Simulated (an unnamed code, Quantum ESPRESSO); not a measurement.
# Li3SF (invented, antiperovskite type): band edges in two programs, part 2 of 4

Aim: do two plane-wave programs agree on the gap, masses and deformation potentials of Li3SF (invented, antiperovskite type)?

Quantum ESPRESSO 7.5 and the unnamed code; DFT PBEsol, scalar-relativistic, plane waves, GBRV ultrasoft pseudopotentials (the session's first sound run).

So far, gap on the ground-state mesh (eV): step 2 (ground state, Quantum ESPRESSO) 3.90.

### 3. Bands over the whole zone, Quantum ESPRESSO

A mesh of 12×12×12 points at fixed density shows where the extrema lie and feeds the interpolation.

File nscf.in:

```
&control
  verbosity = 'high'
   calculation = 'nscf'
   prefix = 'x'
   outdir = './tmp'
   pseudo_dir = './pseudo'
/
&system
  nbnd = 22
   ibrav = 0
   nat = 5
   ntyp = 3
   ecutwfc = 45.0
   ecutrho = 270.0
   occupations = 'fixed'
/
&electrons
  diago_full_acc = .true.
  diago_thr_init = 1.0d-9
   conv_thr = 1.0d-12
   mixing_beta = 0.7
   electron_maxstep = 100
/
ATOMIC_SPECIES
 F      18.9984  F.upf
 S      32.0600  S.upf
 Li      6.9400  Li.upf
CELL_PARAMETERS angstrom
     4.463079855    0.000000000    0.000000000
     0.000000000    4.463079855    0.000000000
     0.000000000    0.000000000    4.463079855
ATOMIC_POSITIONS crystal
 F      0.000000000   0.000000000   0.000000000
 S      0.500000000   0.500000000   0.500000000
 Li     0.500000000   0.500000000   0.000000000
 Li     0.500000000   0.000000000   0.500000000
 Li     0.000000000   0.500000000   0.500000000
K_POINTS automatic
 12 12 12 0 0 0
```

Command:

```sh
$ OMP_NUM_THREADS=1 mpirun -n 4 pw.x -nk 4 -in nscf.in > nscf.out
```

Log:

```text
[banner, memory and clock lines left out]
Program PWSCF v.7.5

     Atomic positions and unit cell read from directory:
     ./tmp/x.save/

     Message from routine setup:
     using ibrav=0 with symmetry is DISCOURAGED, use correct ibrav instead

     G-vector sticks info

     bravais-lattice index     =            0
     lattice parameter (alat)  =       8.4340  a.u.
     unit-cell volume          =     599.9300 (a.u.)^3
     number of atoms/cell      =            5
     number of atomic types    =            3
     number of electrons       =        22.00
     number of Kohn-Sham states=           22
     kinetic-energy cutoff     =      45.0000  Ry
     charge density cutoff     =     270.0000  Ry
     Exchange-correlation= SLA  PW   PSX  PSC
                           (   1   4  10   8   0   0   0)

     celldm(1)=   8.433999  celldm(2)=   0.000000  celldm(3)=   0.000000
     celldm(4)=   0.000000  celldm(5)=   0.000000  celldm(6)=   0.000000

     crystal axes: (cart. coord. in units of alat)
               a(1) = (   1.000000   0.000000   0.000000 )
               a(2) = (   0.000000   1.000000   0.000000 )
               a(3) = (   0.000000   0.000000   1.000000 )

     reciprocal axes: (cart. coord. in units 2 pi/alat)
               b(1) = (  1.000000  0.000000  0.000000 )
               b(2) = (  0.000000  1.000000  0.000000 )
               b(3) = (  0.000000  0.000000  1.000000 )

     PseudoPot. # 1 for F  read from file:
     ./pseudo/F.upf
     Pseudo is Ultrasoft, Zval =  7.0
     Using radial grid of  799 points,  4 beta functions with:
                l(1) =   0
                l(2) =   0
                l(3) =   1
                l(4) =   1
     Q(r) pseudized with  8 coefficients,  rinner =    0.950   0.950   0.950

     PseudoPot. # 2 for S  read from file:
     ./pseudo/S.upf
     Pseudo is Ultrasoft + core correction, Zval =  6.0
     Using radial grid of  907 points,  6 beta functions with:
                l(1) =   0
                l(2) =   0
                l(3) =   1
                l(4) =   1
                l(5) =   2
                l(6) =   2
     Q(r) pseudized with  8 coefficients,  rinner =    1.300   1.300   1.300
                                                       1.300   1.300

     PseudoPot. # 3 for Li read from file:
     ./pseudo/Li.upf
     Pseudo is Ultrasoft, Zval =  3.0
     Using radial grid of  751 points,  5 beta functions with:
                l(1) =   0
                l(2) =   0
                l(3) =   0
                l(4) =   1
                l(5) =   1
     Q(r) pseudized with 10 coefficients,  rinner =    1.150   1.150   1.150

     atomic species   valence    mass     pseudopotential
     F                 7.00    18.99840     F ( 1.00)
     S                 6.00    32.06000     S ( 1.00)
     Li                3.00     6.94000     Li( 1.00)

     48 Sym. Ops., with inversion, found

   Cartesian axes

     site n.     atom                  positions (alat units)
         1        F      tau(   1) = (   0.0000000   0.0000000   0.0000000  )
         2        S      tau(   2) = (   0.5000000   0.5000000   0.5000000  )
         3        Li     tau(   3) = (   0.5000000   0.5000000   0.0000000  )
         4        Li     tau(   4) = (   0.5000000   0.0000000   0.5000000  )
         5        Li     tau(   5) = (   0.0000000   0.5000000   0.5000000  )

   Crystallographic axes

     site n.     atom                  positions (cryst. coord.)
         1        F      tau(   1) = (  0.0000000  0.0000000  0.0000000  )
         2        S      tau(   2) = (  0.5000000  0.5000000  0.5000000  )
         3        Li     tau(   3) = (  0.5000000  0.5000000  0.0000000  )
         4        Li     tau(   4) = (  0.5000000  0.0000000  0.5000000  )
         5        Li     tau(   5) = (  0.0000000  0.5000000  0.5000000  )

     number of k points=    84
                       cart. coord. in units 2pi/alat
        k(    1) = (   0.0000000   0.0000000   0.0000000), wk =   0.0011574
        k(    2) = (   0.0000000   0.0000000   0.0833333), wk =   0.0069444
        k(    3) = (   0.0000000   0.0000000   0.1666667), wk =   0.0069444
        k(    4) = (   0.0000000   0.0000000   0.2500000), wk =   0.0069444
        k(    5) = (   0.0000000   0.0000000   0.3333333), wk =   0.0069444
        k(    6) = (   0.0000000   0.0000000   0.4166667), wk =   0.0069444
        [...]

                       cryst. coord.
        k(    1) = (   0.0000000   0.0000000   0.0000000), wk =   0.0011574
        k(    2) = (   0.0000000   0.0000000   0.0833333), wk =   0.0069444
        k(    3) = (   0.0000000   0.0000000   0.1666667), wk =   0.0069444
        k(    4) = (   0.0000000   0.0000000   0.2500000), wk =   0.0069444
        k(    5) = (   0.0000000   0.0000000   0.3333333), wk =   0.0069444
        k(    6) = (   0.0000000   0.0000000   0.4166667), wk =   0.0069444
        [...]

     Dense  grid:    45025 G-vectors     FFT dimensions: (  45,  45,  45)

     Smooth grid:    24405 G-vectors     FFT dimensions: (  40,  40,  40)

     The potential is recalculated from file :
     ./tmp/x.save/charge-density

     Starting wfcs are   23 randomized atomic wfcs

     Band Structure Calculation
     Davidson diagonalization with overlap

     Computing kpt #:     1  of    21 on this pool

     Computing kpt #:     2  of    21 on this pool

     Computing kpt #:     3  of    21 on this pool

     Computing kpt #:     4  of    21 on this pool

     Computing kpt #:     5  of    21 on this pool

     Computing kpt #:     6  of    21 on this pool

     Computing kpt #:     7  of    21 on this pool

     Computing kpt #:     8  of    21 on this pool

     Computing kpt #:     9  of    21 on this pool

     Computing kpt #:    10  of    21 on this pool

     Computing kpt #:    11  of    21 on this pool

     Computing kpt #:    12  of    21 on this pool

     Computing kpt #:    13  of    21 on this pool

     Computing kpt #:    14  of    21 on this pool

     Computing kpt #:    15  of    21 on this pool

     Computing kpt #:    16  of    21 on this pool

     Computing kpt #:    17  of    21 on this pool

     Computing kpt #:    18  of    21 on this pool

     Computing kpt #:    19  of    21 on this pool

     Computing kpt #:    20  of    21 on this pool

     Computing kpt #:    21  of    21 on this pool

     ethr =  1.00E-09,  avg # of iterations = 50.3

     End of band structure calculation

          k = 0.0000 0.0000 0.0000 (  3071 PWs)   bands (ev):

   -43.8592 -43.8427 -43.8427 -19.1033 -10.7067  -1.8560  -1.8560  -1.8560
    -0.6394  -0.6394  -0.6394   3.4432   7.2851   7.2851   9.6103   9.6103
     9.6103  10.2877  10.2877  10.2877  10.8604  10.8604

          k = 0.0000 0.0000 0.0833 (  3026 PWs)   bands (ev):

   -43.8589 -43.8430 -43.8427 -19.1031 -10.7106  -1.8519  -1.8387  -1.8387
    -0.6726  -0.6500  -0.6500   3.5437   7.2488   7.3080   9.2172   9.2172
     9.6476  10.1273  10.1273  10.3121  10.6950  11.5374

          k = 0.0000 0.0000 0.1667 (  3042 PWs)   bands (ev):

   -43.8582 -43.8437 -43.8427 -19.1024 -10.7212  -1.8402  -1.7894  -1.7894
    -0.7600  -0.6812  -0.6812   3.8296   7.1430   7.3758   8.5537   8.5537
     9.7323  10.0630  10.0630  10.3097  10.3812  12.6364

          k = 0.0000 0.0000 0.2500 (  3054 PWs)   bands (ev):

   -43.8570 -43.8447 -43.8427 -19.1014 -10.7355  -1.8222  -1.7154  -1.7154
    -0.8731  -0.7305  -0.7305   4.2620   6.9698   7.4843   7.9745   7.9745
     9.7959   9.8652  10.0227  10.0227  10.4821  13.7307

     [... levels at further points cut ...]
          k =-0.5000-0.5000-0.5000 (  3112 PWs)   bands (ev):

   -43.8479 -43.8479 -43.8479 -19.0920 -10.8730  -1.2442  -1.2442  -1.2442
    -1.1441  -1.1441  -1.1441   4.7468   4.7468   4.7468   9.4705   9.4705
    10.0744  10.5556  10.5556  10.5556  11.3035  14.8462

     highest occupied, lowest unoccupied level (ev):    -0.4545    3.4432

     XML data file, pseudopotentials, collected wavefunctions
```

This step gave:

```yaml
gap_on_the_band_mesh: 3.898 eV
```

### 4. Effective masses, Quantum ESPRESSO

Central differences along 13 directions give the curvature at each extremum. Two step lengths are used, which the caption names.

bands.in, as its differences from nscf.in of step 3:

```diff
@@ -2,3 +2,3 @@
   verbosity = 'high'
-   calculation = 'nscf'
+   calculation = 'bands'
    prefix = 'x'
@@ -37,3 +37,12 @@
  Li     0.000000000   0.500000000   0.500000000
-K_POINTS automatic
- 12 12 12 0 0 0
+K_POINTS crystal
+ 159
+   0.000000000  0.000000000  0.000000000 1
+   0.005682570  0.000000000  0.000000000 1
+   0.000000000  0.005682570  0.000000000 1
+   0.000000000  0.000000000  0.005682570 1
+   0.004018184  0.004018184  0.000000000 1
+   0.004018184 -0.004018184  0.000000000 1
+   0.004018184  0.000000000  0.004018184 1
+   0.004018184  0.000000000 -0.004018184 1
+      [... 151 more points cut here ...]
```

Command:

```sh
$ OMP_NUM_THREADS=1 mpirun -n 4 pw.x -nk 4 -in bands.in > bands.out
```

Log:

```text
[banner, memory and clock lines left out]
Program PWSCF v.7.5

     Atomic positions and unit cell read from directory:
     ./tmp/x.save/

     Message from routine setup:
     using ibrav=0 with symmetry is DISCOURAGED, use correct ibrav instead

     G-vector sticks info

     bravais-lattice index     =            0
     lattice parameter (alat)  =       8.4340  a.u.
     unit-cell volume          =     599.9300 (a.u.)^3
     number of atoms/cell      =            5
     number of atomic types    =            3
     number of electrons       =        22.00
     number of Kohn-Sham states=           22
     kinetic-energy cutoff     =      45.0000  Ry
     charge density cutoff     =     270.0000  Ry
     Exchange-correlation= SLA  PW   PSX  PSC
                           (   1   4  10   8   0   0   0)

     celldm(1)=   8.433999  celldm(2)=   0.000000  celldm(3)=   0.000000
     celldm(4)=   0.000000  celldm(5)=   0.000000  celldm(6)=   0.000000

     crystal axes: (cart. coord. in units of alat)
               a(1) = (   1.000000   0.000000   0.000000 )
               a(2) = (   0.000000   1.000000   0.000000 )
               a(3) = (   0.000000   0.000000   1.000000 )

     reciprocal axes: (cart. coord. in units 2 pi/alat)
               b(1) = (  1.000000  0.000000  0.000000 )
               b(2) = (  0.000000  1.000000  0.000000 )
               b(3) = (  0.000000  0.000000  1.000000 )

     PseudoPot. # 1 for F  read from file:
     ./pseudo/F.upf
     Pseudo is Ultrasoft, Zval =  7.0
     Using radial grid of  799 points,  4 beta functions with:
                l(1) =   0
                l(2) =   0
                l(3) =   1
                l(4) =   1
     Q(r) pseudized with  8 coefficients,  rinner =    0.950   0.950   0.950

     PseudoPot. # 2 for S  read from file:
     ./pseudo/S.upf
     Pseudo is Ultrasoft + core correction, Zval =  6.0
     Using radial grid of  907 points,  6 beta functions with:
                l(1) =   0
                l(2) =   0
                l(3) =   1
                l(4) =   1
                l(5) =   2
                l(6) =   2
     Q(r) pseudized with  8 coefficients,  rinner =    1.300   1.300   1.300
                                                       1.300   1.300

     PseudoPot. # 3 for Li read from file:
     ./pseudo/Li.upf
     Pseudo is Ultrasoft, Zval =  3.0
     Using radial grid of  751 points,  5 beta functions with:
                l(1) =   0
                l(2) =   0
                l(3) =   0
                l(4) =   1
                l(5) =   1
     Q(r) pseudized with 10 coefficients,  rinner =    1.150   1.150   1.150

     atomic species   valence    mass     pseudopotential
     F                 7.00    18.99840     F ( 1.00)
     S                 6.00    32.06000     S ( 1.00)
     Li                3.00     6.94000     Li( 1.00)

     48 Sym. Ops., with inversion, found

   Cartesian axes

     site n.     atom                  positions (alat units)
         1        F      tau(   1) = (   0.0000000   0.0000000   0.0000000  )
         2        S      tau(   2) = (   0.5000000   0.5000000   0.5000000  )
         3        Li     tau(   3) = (   0.5000000   0.5000000   0.0000000  )
         4        Li     tau(   4) = (   0.5000000   0.0000000   0.5000000  )
         5        Li     tau(   5) = (   0.0000000   0.5000000   0.5000000  )

   Crystallographic axes

     site n.     atom                  positions (cryst. coord.)
         1        F      tau(   1) = (  0.0000000  0.0000000  0.0000000  )
         2        S      tau(   2) = (  0.5000000  0.5000000  0.5000000  )
         3        Li     tau(   3) = (  0.5000000  0.5000000  0.0000000  )
         4        Li     tau(   4) = (  0.5000000  0.0000000  0.5000000  )
         5        Li     tau(   5) = (  0.0000000  0.5000000  0.5000000  )

     number of k points=   159
                       cart. coord. in units 2pi/alat
        k(    1) = (   0.0000000   0.0000000   0.0000000), wk =   0.0125786
        k(    2) = (   0.0056826   0.0000000   0.0000000), wk =   0.0125786
        k(    3) = (   0.0000000   0.0056826   0.0000000), wk =   0.0125786
        k(    4) = (   0.0000000   0.0000000   0.0056826), wk =   0.0125786
        k(    5) = (   0.0040182   0.0040182   0.0000000), wk =   0.0125786
        k(    6) = (   0.0040182  -0.0040182   0.0000000), wk =   0.0125786
        [...]

                       cryst. coord.
        k(    1) = (   0.0000000   0.0000000   0.0000000), wk =   0.0125786
        k(    2) = (   0.0056826   0.0000000   0.0000000), wk =   0.0125786
        k(    3) = (   0.0000000   0.0056826   0.0000000), wk =   0.0125786
        k(    4) = (   0.0000000   0.0000000   0.0056826), wk =   0.0125786
        k(    5) = (   0.0040182   0.0040182   0.0000000), wk =   0.0125786
        k(    6) = (   0.0040182  -0.0040182   0.0000000), wk =   0.0125786
        [...]

     Dense  grid:    45025 G-vectors     FFT dimensions: (  45,  45,  45)

     Smooth grid:    24405 G-vectors     FFT dimensions: (  40,  40,  40)

     The potential is recalculated from file :
     ./tmp/x.save/charge-density

     Starting wfcs are   23 randomized atomic wfcs

     Band Structure Calculation
     Davidson diagonalization with overlap

     Computing kpt #:     1  of    40 on this pool

     Computing kpt #:     2  of    40 on this pool

     Computing kpt #:     3  of    40 on this pool

     Computing kpt #:     4  of    40 on this pool

     Computing kpt #:     5  of    40 on this pool

     Computing kpt #:     6  of    40 on this pool

     Computing kpt #:     7  of    40 on this pool

     Computing kpt #:     8  of    40 on this pool

     Computing kpt #:     9  of    40 on this pool

     Computing kpt #:    10  of    40 on this pool

     Computing kpt #:    11  of    40 on this pool

     Computing kpt #:    12  of    40 on this pool

     Computing kpt #:    13  of    40 on this pool

     Computing kpt #:    14  of    40 on this pool

     Computing kpt #:    15  of    40 on this pool

     Computing kpt #:    16  of    40 on this pool

[...]
c_bands:  1 eigenvalues not converged

[...]
Computing kpt #:    33  of    40 on this pool

     Computing kpt #:    34  of    40 on this pool

     Computing kpt #:    35  of    40 on this pool

     Computing kpt #:    36  of    40 on this pool

     Computing kpt #:    37  of    40 on this pool

     Computing kpt #:    38  of    40 on this pool

     Computing kpt #:    39  of    40 on this pool

     Computing kpt #:    40  of    40 on this pool

     ethr =  1.00E-09,  avg # of iterations = 59.5

     End of band structure calculation

          k = 0.0000 0.0000 0.0000 (  3071 PWs)   bands (ev):

   -43.8592 -43.8427 -43.8427 -19.1033 -10.7067  -1.8560  -1.8560  -1.8560
    -0.6394  -0.6394  -0.6394   3.4432   7.2851   7.2851   9.6103   9.6103
     9.6103  10.2877  10.2877  10.2877  10.8604  10.8604

          k = 0.0057 0.0000 0.0000 (  3062 PWs)   bands (ev):

   -43.8592 -43.8427 -43.8427 -19.1033 -10.7068  -1.8559  -1.8559  -1.8559
    -0.6395  -0.6394  -0.6394   3.4436   7.2849   7.2852   9.6081   9.6081
     9.6105  10.2852  10.2852  10.2878  10.8596  10.8657

          k = 0.0000 0.0057 0.0000 (  3062 PWs)   bands (ev):

   -43.8592 -43.8427 -43.8427 -19.1033 -10.7068  -1.8559  -1.8559  -1.8559
    -0.6395  -0.6394  -0.6394   3.4436   7.2849   7.2852   9.6081   9.6081
     9.6105  10.2852  10.2852  10.2878  10.8596  10.8657

          k = 0.0000 0.0000 0.0057 (  3062 PWs)   bands (ev):

   -43.8592 -43.8427 -43.8427 -19.1033 -10.7068  -1.8559  -1.8559  -1.8559
    -0.6395  -0.6394  -0.6394   3.4436   7.2849   7.2852   9.6081   9.6081
     9.6105  10.2852  10.2852  10.2878  10.8596  10.8657

     [... levels at further points cut ...]
          k = 0.0328-0.5328-0.5328 (  3064 PWs)   bands (ev):

   -43.8489 -43.8479 -43.8473 -19.0959 -10.8147  -1.9610  -1.9557  -1.3840
    -0.8276  -0.4739  -0.4608   3.7292   6.9371   6.9540   7.4378   7.6488
     7.8253   9.3485  10.3849  12.8871  12.9026  13.5803

     XML data file, pseudopotentials, collected wavefunctions
```

Numbers from this step:

| Item | Value |
| --- | --- |
| gap | 3.898 eV |
| least direct gap at the extrema | 4.082 eV |

Principal masses from central differences at 0.008 and 0.03 1/Å; none where several bands meet, where no mass tensor could be fitted or where the gap at the point is too small for a parabola; 0.04 and 0.08 1/Å away from Γ, extrapolated to zero step, since the plane-wave count jumps with k. Band extrema:

| band | point | k1 | k2 | k3 | valleys in the zone | degeneracy | E - E_VBM (eV) | direct gap there (eV) | m1 (m_e) | m2 (m_e) | m3 (m_e) | DOS mass of one valley (m_e) | conductivity mass (m_e) | non-parabolicity (1/eV) |
| --- | --- | --- | --- | --- | --- | --- | --- | --- | --- | --- | --- | --- | --- | --- |
| conduction | Γ | 0 | 0 | 0 | 1 | 1 | 3.898 | 4.082 | 0.514 | 0.514 | 0.514 | 0.514 | 0.514 | - |
| conduction | M | 0 | -0.5 | -0.5 | 3 | 1 | 4.141 | 4.141 | 0.485 | 0.485 | 0.8 | 0.573 | 0.559 | - |
| valence | M | 0 | -0.5 | -0.5 | 3 | 2 | 0 | 4.141 | - | - | - | - | - | - |

Cartesian directions of the cell. Directional masses, by row:

| band | point | branch from the edge | offset from the edge (eV) | m along 100 (m_e) | m along 010 (m_e) | m along 001 (m_e) | m along 110 (m_e) | m along 101 (m_e) | m along 011 (m_e) | m along 111 (m_e) |
| --- | --- | --- | --- | --- | --- | --- | --- | --- | --- | --- |
| conduction | Γ | 1 | 0 | 0.515 | 0.515 | 0.515 | 0.514 | 0.514 | 0.514 | 0.514 |
| conduction | M | 1 | 0 | 0.8 | 0.485 | 0.485 | 0.604 | 0.604 | 0.485 | 0.559 |
| valence | M | 1 | 0 | 2.3 | 1.76 | 1.76 | 1.99 | 1.99 | 5.78 | 3.84 |
| valence | M | 2 | 0 | 2.3 | 1.61 | 1.61 | 1.89 | 1.89 | 0.983 | 1.21 |

The refined gap is 3.898 eV, within a few meV of the value on the ground-state mesh.

(Continued in part 3 of 4.)

[Launcher and loader lines and one remark on files are left out of these logs.]

[Logs are printed without paths, hosts, clocks, repeated set-up lines and the standing remarks that a program may print on its own settings, such as how far it seeks lower states.]

[Hosts, paths, dates, database ids (printed as entryN), source tags and the programs' standing remarks are cut or masked in the printed files.]
